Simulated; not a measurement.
# CsNaLi2S2 (built on the sites of a database entry of NaLiS): relaxing the cell for a phonon run

Task: relax CsNaLi2S2 (built on the sites of a database entry of NaLiS) tightly.

Calculated with an electronic-structure code; DFT LDA, scalar-relativistic, plane waves, PAW.

The structure was built from a prototype and need not be the compound's stable phase.

### Step 1. The structure

The structure is tetragonal, space group P4mm (No. 99). The conventional cell has a = 4.571 Å, b = 4.571 Å, c = 7.388 Å, α = 90.00°, β = 90.00°, γ = 90.00°. Nearest to Cs lie 5 S at 3.19 to 3.38 Å. Na has 5 S at 3.19 to 3.38 Å nearest. Nearest to Li lie 4 S at 2.79 Å. Nearest to S lie 4 Li at 2.79 Å and 1 Cs at 3.19 Å and 4 Na at 3.38 Å. Nearest to S lie 4 Li at 2.79 Å and 1 Na at 3.19 Å and 4 Cs at 3.38 Å. Farther neighbours and most contacts between anions are not listed.

### Step 2. Probe on a coarse mesh

A quick single point on a coarse mesh tells whether the cell has a gap and how far it is from rest, which sets the k mesh and smearing that follow.

input.yaml reads:

```yaml
crystal:
  lattice:
    - [4.57136, 0.0, 0.0]
    - [0.0, 4.57136, 0.0]
    - [0.0, 0.0, 7.38788]
  atoms:
    - { symbol: Cs, position: [0.5, 0.0, 0.64855203] }
    - { symbol: Na, position: [0.0, 0.5, 0.35144797] }
    - { symbol: Li, position: [0.5, 0.5, 0.0] }
    - { symbol: Li, position: [0.0, 0.0, 0.0] }
    - { symbol: S, position: [0.5, 0.0, 0.21674588] }
    - { symbol: S, position: [0.0, 0.5, 0.78325412] }
kpoints:
  mp_grid: { grid: [4, 4, 4] }
hamiltonian:
  xc: lda
scf:
  occupations: { method: gaussian, width: 0.1 }
output:
  forces: true
  stress: true
  eigenvalues: true
```

The run is started by

```bash
$ dft run input.yaml --threads 8 --pin off --max-ram 14336MiB --backend cpu --events-out ev --progress --plain --runs-dir out
```

Numbers of over 12 decimals in the logs are rounded to 6 here.

The program printed:

```text
Engine: dft, aarch64-unknown-linux-gnu
Pseudopotentials: kind: paw
Pseudopotential: Cs, paw, valence charge 9, recommended cutoff 420 eV (normal), Cs.paw
Pseudopotential: Na, paw, valence charge 9, recommended cutoff 420 eV (normal), Na.paw
Pseudopotential: Li, paw, valence charge 3, recommended cutoff 420 eV (normal), Li.paw
[...]
k-point 0: bands = [... 14 lower, 1.9876, 2.2980, 2.5066, 2.5066, 4.2999, 6.0929, 6.6863, 7.9796, ... 1 higher]
  k-point 1: bands = [... 14 lower, 1.9230, 2.0328, 2.5677, 2.5677, 4.7089, 6.0817, 6.8312, 8.2310, ... 1 higher]
  k-point 2: bands = [... 14 lower, 1.8692, 1.8692, 2.6179, 2.6179, 5.2057, 6.0707, 6.5862, 8.2552, ... 1 higher]
  k-point 17: bands = [... 14 lower, 1.4700, 1.6054, 2.1597, 2.1597, 6.1489, 7.4050, 7.4122, 7.4122, ... 1 higher]
[key lines of the parts left out:]
SCF converged after 7 iterations
Free energy (F): -9120.179695 eV
Fermi energy:    3.460934 eV
P = ⅓ Tr σ = -4.4440 GPa (-44.440 kbar)
```

Run time: 0.95 s. Hardware: 8 threads of Arm Neoverse V2, shared host; peak memory 0.47 GiB; 5.8 s of CPU time.

A gap read on the k-mesh alone can miss the band edges.

Numbers from this step:

| Property | Result |
| --- | --- |
| pressure | -4.444 GPa |
| gap on the k-mesh | 1.682 eV |
| volume per atom | 25.73 Å³ |
| direct gap on mesh | 1.793 eV |

The coarse mesh shows a gap of 1.68 eV and a pressure of -4.4 GPa.

### Step 3. Rough relaxation

The start is far from rest, so a relaxation with loose tolerances brings it close first.

input.yaml, as its differences from that of step 2:

```diff
@@ -22 +22,6 @@
   eigenvalues: true
+relax:
+  adjacent_minimum: "off"
+  f_tol: 0.05
+  max_steps: 80
+  cell: { stress_tol: 0.5 }
```

The program printed:

```text
[...]
Crystal: 6 atoms, lattice volume = 154.387 Å³
Basis set: ecut = 420 eV, 3001 PW (Γ)
Bands: 24, of which v1, the nominal top of the filled ones, is band 18 counted from 1 (17 counted from 0)
Symmetry: 8 space group operations
[...]
k-points: 18 of 64 (time reversal used)
[...]
cell:  # Å, volume = 129.8746 Å³
    - [4.055481, 0, 0]
    - [0, 4.055481, 0.0]
    - [0, 0.0, 7.896590]
  atoms:
    - { symbol: Cs, position: [0.500000, 0, 0.644447] }
    - { symbol: Na, position: [0, 0.500000, 0.259408] }
    - { symbol: Li, position: [0.500000, 0.500000, 0.014589] }
    - { symbol: Li, position: [0, 0, 0.014589] }
    - { symbol: S, position: [0.500000, 0, 0.203407] }
    - { symbol: S, position: [0, 0.500000, 0.863560] }
[key lines of the parts left out:]
SCF converged after 4 iterations
Free energy (F): -9121.331060 eV
Fermi energy:    5.105984 eV
P = ⅓ Tr σ = 0.0213 GPa (0.213 kbar)
```

Run time: 9.4 s. Hardware: 8 threads; peak memory 0.52 GiB.

Relaxation path:

| step | energy less that of the first step (eV) | largest force component (eV/Å) | pressure (GPa) | volume (Å³) |
| --- | --- | --- | --- | --- |
| 1 | 0.0000 | 1.0561 | -4.44 | 154.39 |
| 2 | -0.5530 | 0.4237 | -3.33 | 142.38 |
| 3 | -0.8387 | 0.3826 | 0.71 | 123.37 |
| 4 | -0.9490 | 0.2988 | 0.66 | 124.02 |
| 5 | -1.0607 | 0.1573 | 0.56 | 126.09 |
| 6 | -1.1246 | 0.1986 | 0.30 | 129.15 |
| 7 | -1.1468 | 0.1235 | -0.05 | 129.71 |
| 8 | -1.1496 | 0.1141 | -0.03 | 130.08 |
| 9 | -1.1520 | 0.0268 | 0.02 | 129.87 |
| 10* | -1.1514 | 0.0267 | 0.02 | 129.87 |

Relaxation steps marked * repeat the geometry before them on a plane-wave basis chosen anew for their cell, so energy and pressure can jump there.

The run keeps the 8 symmetry operations that it works with, so distortions that break them were not tested.

| conventional cell, symmetrised | before | after | change |
| --- | --- | --- | --- |
| a (Å) | 4.571 | 4.055 | -11.3 % |
| b (Å) | 4.571 | 4.055 | -11.3 % |
| c (Å) | 7.388 | 7.897 | +6.9 % |
| volume (Å³/atom) | 25.73 | 21.65 | -15.9 % |

The atoms that moved most (Å, as changes of fractional coordinates times the final cell):

| atom | dx | dy | dz | length |
| --- | --- | --- | --- | --- |
| Na2 | 0.000 | 0.000 | -0.727 | 0.727 |
| S6 | 0.000 | 0.000 | 0.634 | 0.634 |
| Li4 | 0.000 | 0.000 | 0.115 | 0.115 |
| Li3 | 0.000 | 0.000 | 0.115 | 0.115 |
| S5 | 0.000 | 0.000 | -0.105 | 0.105 |
| Cs1 | 0.000 | 0.000 | -0.032 | 0.032 |

The relaxed structure:

```cif
data_structure
_symmetry_space_group_name_H-M 'P 1'
_symmetry_Int_Tables_number 1
_cell_length_a 4.0555
_cell_length_b 4.0555
_cell_length_c 7.8966
_cell_angle_alpha 90.000
_cell_angle_beta 90.000
_cell_angle_gamma 90.000
_cell_volume 129.87
loop_
_atom_site_label
_atom_site_type_symbol
_atom_site_fract_x
_atom_site_fract_y
_atom_site_fract_z
_atom_site_occupancy
Cs1 Cs 0.50000 0.00000 0.64445 1
Na2 Na 0.00000 0.50000 0.25941 1
Li3 Li 0.50000 0.50000 0.01459 1
Li4 Li 0.00000 0.00000 0.01459 1
S5 S 0.50000 0.00000 0.20341 1
S6 S 0.00000 0.50000 0.86356 1
```

Numbers from this step:

```
pressure           : 0.02134 GPa
gap on the k-mesh  : 2.220 eV
volume per atom    : 21.65 Å³
direct gap on mesh : 2.311 eV
```

In this step the volume went from 25.73 to 21.65 Å³/atom.

### Step 4. Relaxation

Harmonic phonons are second derivatives at a point where the forces vanish, and they are wanted at zero stress, so atoms and cell are relaxed first.

input.yaml reads:

```yaml
crystal:
  lattice:
    - [4.0554806172, 0.0, 0.0]
    - [0.0, 4.0554806172, 0.0]
    - [0.0, 0.0, 7.8965896154]
  atoms:
    - { symbol: Cs, position: [0.5, 0.0, 0.6444474639] }
    - { symbol: Na, position: [0.0, 0.5, 0.2594083228] }
    - { symbol: Li, position: [0.5, 0.5, 0.0145885826] }
    - { symbol: Li, position: [0.0, 0.0, 0.0145885826] }
    - { symbol: S, position: [0.5, 0.0, 0.2034067366] }
    - { symbol: S, position: [0.0, 0.5, 0.8635603115] }
kpoints:
  mp_grid: { grid: [6, 6, 4] }
hamiltonian:
  xc: lda
scf:
  occupations: { method: gaussian, width: 0.02 }
output:
  forces: true
  stress: true
  eigenvalues: true
relax:
  adjacent_minimum: "off"
  f_tol: 0.005
  max_steps: 80
  cell: { stress_tol: 0.05 }
```

The program printed:

```text
[...]
Crystal: 6 atoms, lattice volume = 129.875 Å³
Basis set: ecut = 420 eV, 2523 PW (Γ)
Bands: 24, of which v1, the nominal top of the filled ones, is band 18 counted from 1 (17 counted from 0)
Symmetry: 8 space group operations
[...]
k-points: 30 of 144 (time reversal used)
[...]
SCF iter   1: F=—  HF=-9121.364134 eV  |F-HF|=—  |Δ(HF+E_count)|=         —  Δρ=5.86e-3  dr2=4.38e-2  ethr=1.77e-3  ⟨swp⟩=7.2  Hψ=4061  notcnv=0
[...]
SCF iter   7: F=-9121.339164 eV  HF=-9121.339164 eV  |F-HF|=4.60e-9  |Δ(HF+E_count)|=   1.21e-7  Δρ=1.90e-6  dr2=8.51e-9  ethr=2.78e-10  ⟨swp⟩=9.1  Hψ=3192  notcnv=0
SCF 1 converged in 7 iterations: F = -9121.339164 eV  dr2 = 8.51e-9
[...]
relax step   1: F+E_penalty+E_count = -9121.33916412 eV  Δ(F+E_penalty+E_count) = +0.000e0 eV  max|allowed force component| = 1.858e-2 eV/Å  Δτ_max = 0.0000 Å  P = +0.010 GPa  Ω = 129.875 Å³  (7 SCF iters, dr2 threshold 1.00e-7 eV, accepted)
Crystal: 6 atoms, lattice volume = 129.885 Å³
[...]
SCF iter   5: F=-9121.339274 eV  HF=-9121.339274 eV  |F-HF|=2.67e-10  |Δ(HF+E_count)|=   9.82e-9  Δρ=1.80e-6  dr2=6.00e-9  ethr=5.99e-11  ⟨swp⟩=5.1  Hψ=2892  notcnv=0
SCF 2 converged in 5 iterations: F = -9121.339274 eV  dr2 = 6.00e-9
relax step   2: F+E_penalty+E_count = -9121.33927386 eV  Δ(F+E_penalty+E_count) = -1.097e-4 eV  max|allowed force component| = 1.278e-2 eV/Å  Δτ_max = 0.0068 Å  P = -0.020 GPa  Ω = 129.885 Å³  energy of the carried Pulay correction = -2.767e-7 eV  (5 SCF iters, dr2 threshold 2.16e-8 eV, accepted)
Crystal: 6 atoms, lattice volume = 129.838 Å³
[...]
SCF iter   4: F=-9121.339303 eV  HF=-9121.339303 eV  |F-HF|=8.95e-10  |Δ(HF+E_count)|=   2.25e-8  Δρ=1.20e-6  dr2=2.67e-9  ethr=2.84e-11  ⟨swp⟩=4.1  Hψ=2382  notcnv=0
SCF 3 converged in 4 iterations: F = -9121.339303 eV  dr2 = 2.67e-9
relax step   3: F+E_penalty+E_count = -9121.33930284 eV  Δ(F+E_penalty+E_count) = -2.897e-5 eV  max|allowed force component| = 4.261e-3 eV/Å  Δτ_max = 0.0014 Å  P = -0.005 GPa  Ω = 129.838 Å³  energy of the carried Pulay correction = +9.482e-7 eV  (4 SCF iters, dr2 threshold 1.02e-8 eV, accepted)
[...]
SCF iter   1: F=—  HF=-9121.339302 eV  |F-HF|=—  |Δ(HF+E_count)|=         —  Δρ=1.38e-6  dr2=3.27e-9  ethr=2.07e-7  ⟨swp⟩=3.0  Hψ=5628  notcnv=0
eigensolver tolerance schedule: the retry pair's looser diagonalisation over-reported the residual by 22824.50 of it (diagonalisation noise at an unbounded share of the residual, at the tolerance the schedule requests for it); recorded, not acted on — ethr = c·dr2/N_el stays at c = 1.0e-1
[...]
SCF iter   2: F=—  HF=-9121.339303 eV  |F-HF|=—  |Δ(HF+E_count)|=   1.40e-6  Δρ=1.06e-6  dr2=2.00e-9  ethr=9.09e-12  ⟨swp⟩=3.2  Hψ=1508  notcnv=0
[...]
SCF iter   5: F=-9121.339303 eV  HF=-9121.339303 eV  |F-HF|=3.82e-11  |Δ(HF+E_count)|=  2.18e-11  Δρ=1.61e-7  dr2=4.41e-11  ethr=1.00e-12  ⟨swp⟩=4.1  Hψ=2177  notcnv=0
SCF 4 converged in 5 iterations: F = -9121.339303 eV  dr2 = 4.41e-11
relax step   4: F+E_penalty+E_count = -9121.33930325 eV  Δ(F+E_penalty+E_count) = -4.122e-7 eV  max|allowed force component| = 4.253e-3 eV/Å  Δτ_max = 0.0000 Å  P = -0.005 GPa  Ω = 129.838 Å³  stress off target by 1.04e-2 GPa  SCF on the basis re-selected at this cell (its energy is not comparable with the rows above)  (5 SCF iters)
basis re-selected at this cell: Δ(F+E_penalty+E_count) = -4.122e-7 eV, ΔP = -0.000 GPa vs the last step (what re-selecting the basis moved, of the pressure what is left beyond the Pulay correction that the steps carried, after the strain that the cell walked since its last selection, with what the two solves' SCF thresholds leave and, on support functions, any second-order correction that the steps lacked; it is no m [...]
SCF converged after 5 iterations
Free energy (F): -9121.339303 eV
[...]
Internal energy: -9121.339303 eV  (E = F + TS)
E sigma→0 (E₀):  -9121.339303 eV
Fermi energy:    5.102541 eV
[...]
--- Forces (eV/Å), atoms counted from 1 ---
  atom   1  Cs     0.00000000     0.00000000     0.00247287
  atom   2  Na    -0.00000000    -0.00000000     0.00062008
  atom   3  Li    -0.00000000     0.00000000     0.00119285
  atom   4  Li     0.00000000    -0.00000000     0.00119285
  atom   5  S     -0.00000000    -0.00000000    -0.00122957
  atom   6  S      0.00000000     0.00000000    -0.00425369
  max |Σ_I F_I| component: 4.61e-6 eV/Å
--- Stress (GPa, compression-positive) ---
       -0.010361       0.000000      -0.000000
        0.000000      -0.010361       0.000000
       -0.000000       0.000000       0.004779
  P = ⅓ Tr σ = -0.0053 GPa (-0.053 kbar)
--- Band table (eV; the first three rows and the last of 30) ---
  k-point 0: bands = [... 14 lower, 2.9311, 3.5104, 3.9063, 3.9063, 6.2084, 7.5100, 7.9570, 9.5683, ... 2 higher]
  k-point 1: bands = [... 14 lower, 2.8991, 3.2737, 3.9525, 3.9525, 6.5704, 7.4951, 8.1230, 9.2613, ... 2 higher]
  k-point 2: bands = [... 14 lower, 2.8695, 3.0409, 3.9965, 3.9965, 7.1154, 7.4806, 7.8036, 9.5203, ... 2 higher]
  k-point 29: bands = [... 14 lower, 2.3946, 2.7895, 2.8075, 2.8075, 7.7487, 8.4566, 8.6985, 8.6985, ... 2 higher]
--- Relaxed structure (3 steps of the walk, 3 accepted, 1 SCFs on fresh bases) ---
[...]
cell:  # Å, volume = 129.8375 Å³
    - [4.053762, 0, 0]
    - [0, 4.053762, 0.0]
    - [0, 0.0, 7.901030]
  atoms:
    - { symbol: Cs, position: [0.5, 0, 0.643802] }
    - { symbol: Na, position: [0, 0.5, 0.260152] }
    - { symbol: Li, position: [0.5, 0.5, 0.014745] }
    - { symbol: Li, position: [0, 0, 0.014745] }
    - { symbol: S, position: [0.5, 0, 0.203077] }
    - { symbol: S, position: [0, 0.5, 0.863478] }
```

The job ended after 5 s (8 threads; peak memory 0.52 GiB).

Step by step:

| step | energy less that of the first step (eV) | largest force component (eV/Å) | pressure (GPa) | volume (Å³) |
| --- | --- | --- | --- | --- |
| 1 | 0.0000 | 0.0186 | 0.01 | 129.87 |
| 2 | -0.0001 | 0.0128 | -0.02 | 129.89 |
| 3 | -0.0001 | 0.0043 | -0.01 | 129.84 |
| 4* | -0.0001 | 0.0043 | -0.01 | 129.84 |

Relaxation steps marked * repeat the geometry before them on a plane-wave basis chosen anew for their cell, so energy and pressure can jump there.

The run keeps the 8 symmetry operations that it works with, so distortions that break them were not tested.

| conventional cell, symmetrised | before | after | change |
| --- | --- | --- | --- |
| a (Å) | 4.055 | 4.054 | -0.0 % |
| b (Å) | 4.055 | 4.054 | -0.0 % |
| c (Å) | 7.897 | 7.901 | +0.1 % |
| volume (Å³/atom) | 21.65 | 21.64 | -0.0 % |

The relaxed structure:

```cif
data_structure
_symmetry_space_group_name_H-M 'P 1'
_symmetry_Int_Tables_number 1
_cell_length_a 4.0538
_cell_length_b 4.0538
_cell_length_c 7.9010
_cell_angle_alpha 90.000
_cell_angle_beta 90.000
_cell_angle_gamma 90.000
_cell_volume 129.84
loop_
_atom_site_label
_atom_site_type_symbol
_atom_site_fract_x
_atom_site_fract_y
_atom_site_fract_z
_atom_site_occupancy
Cs1 Cs 0.50000 0.00000 0.64380 1
Na2 Na 0.00000 0.50000 0.26015 1
Li3 Li 0.50000 0.50000 0.01475 1
Li4 Li 0.00000 0.00000 0.01475 1
S5 S 0.50000 0.00000 0.20308 1
S6 S 0.00000 0.50000 0.86348 1
```

This step gave:

```
pressure           : -0.005314 GPa
gap on the k-mesh  : 2.212 eV
volume per atom    : 21.64 Å³
direct gap on mesh : 2.302 eV
```

In this step the volume went from 21.65 to 21.64 Å³/atom.

### Step 5. Tight relaxation

Phonons need a cell at rest on their own settings, so the relaxation is repeated with tight tolerances on forces and stress on the k mesh and occupations of the first response run.

input.yaml reads:

```yaml
crystal:
  lattice:
    - [4.0537623309, 0.0, 0.0]
    - [0.0, 4.0537623309, 0.0]
    - [0.0, 0.0, 7.9010298568]
  atoms:
    - { symbol: Cs, position: [0.5, 0.0, 0.6438021049] }
    - { symbol: Na, position: [0.0, 0.5, 0.2601521565] }
    - { symbol: Li, position: [0.5, 0.5, 0.0147452708] }
    - { symbol: Li, position: [0.0, 0.0, 0.0147452708] }
    - { symbol: S, position: [0.5, 0.0, 0.203077094] }
    - { symbol: S, position: [0.0, 0.5, 0.8634781028] }
kpoints:
  mp_grid: { grid: [8, 8, 4] }
hamiltonian:
  xc: lda
scf:
  occupations: { method: fixed }
output:
  forces: true
  stress: true
  eigenvalues: true
relax:
  adjacent_minimum: "off"
  f_tol: 0.001
  max_steps: 60
  cell: { stress_tol: 0.01 }
```

The program printed:

```text
[...]
Crystal: 6 atoms, lattice volume = 129.838 Å³
Basis set: ecut = 420 eV, 2523 PW (Γ)
Bands: 24, of which v1, the nominal top of the filled ones, is band 18 counted from 1 (17 counted from 0)
Symmetry: 8 space group operations
[...]
k-points: 45 of 256 (time reversal used)
[...]
cell:  # Å, volume = 129.7992 Å³
    - [4.052542, 0.0, 0]
    - [0, 4.052542, 0.0]
    - [0, 0.0, 7.903457]
  atoms:
    - { symbol: Cs, position: [0.500000, 0.0, 0.643819] }
    - { symbol: Na, position: [0, 0.500000, 0.260293] }
    - { symbol: Li, position: [0.500000, 0.500000, 0.014752] }
    - { symbol: Li, position: [0, 0.0, 0.014752] }
    - { symbol: S, position: [0.500000, 0.0, 0.203039] }
    - { symbol: S, position: [0, 0.500000, 0.863345] }
[key lines of the parts left out:]
SCF converged after 6 iterations
Free energy (F): -9121.339701 eV
Fermi energy:    3.999275 eV
P = ⅓ Tr σ = 0.0008 GPa (0.008 kbar)
```

Elapsed: 7.6 s, on 8 threads; peak memory 0.55 GiB.

Little changed from the start: no atom moved by 0.005 Å and no cell edge by 0.1 %.

This step gave:

```yaml
pressure: 7.73e-4 GPa
volume_per_atom: 21.63 Å³
direct_gap_on_mesh: 2.303 eV
```

The largest force component left is 0.67 meV/Å and the pressure is 0.001 GPa, within the tolerances set. The cell now holds 21.63 Å³/atom.

### Step 6. Results

| Property | Result |
| --- | --- |
| space group after relaxation (within 0.01 Å) | P4mm |
| lattice constant a | 4.053 Å |
| lattice constant b | 4.053 Å |
| lattice constant c | 7.903 Å |
| volume per atom | 21.6 Å³ |
| gap on the k-mesh | 2.21 eV |

What this shows: The largest force component left is 0.67 meV/Å and the pressure is 0.001 GPa, within the tolerances set. The cell now holds 21.63 Å³/atom. The relaxation keeps the symmetry of its start, so it says nothing on stability against lower symmetry. Spin-orbit coupling is left out, which can matter for the heavy elements here. The starting cell was built on a prototype and not taken from a measurement, so the phase need not exist.

[Logs are printed without paths, hosts, clocks, repeated set-up lines and the standing remarks that a program may print on its own settings, such as how far it seeks lower states.]

[Hosts, paths, dates, database ids (printed as entryN), source tags and the programs' standing remarks are cut or masked in the printed files.]
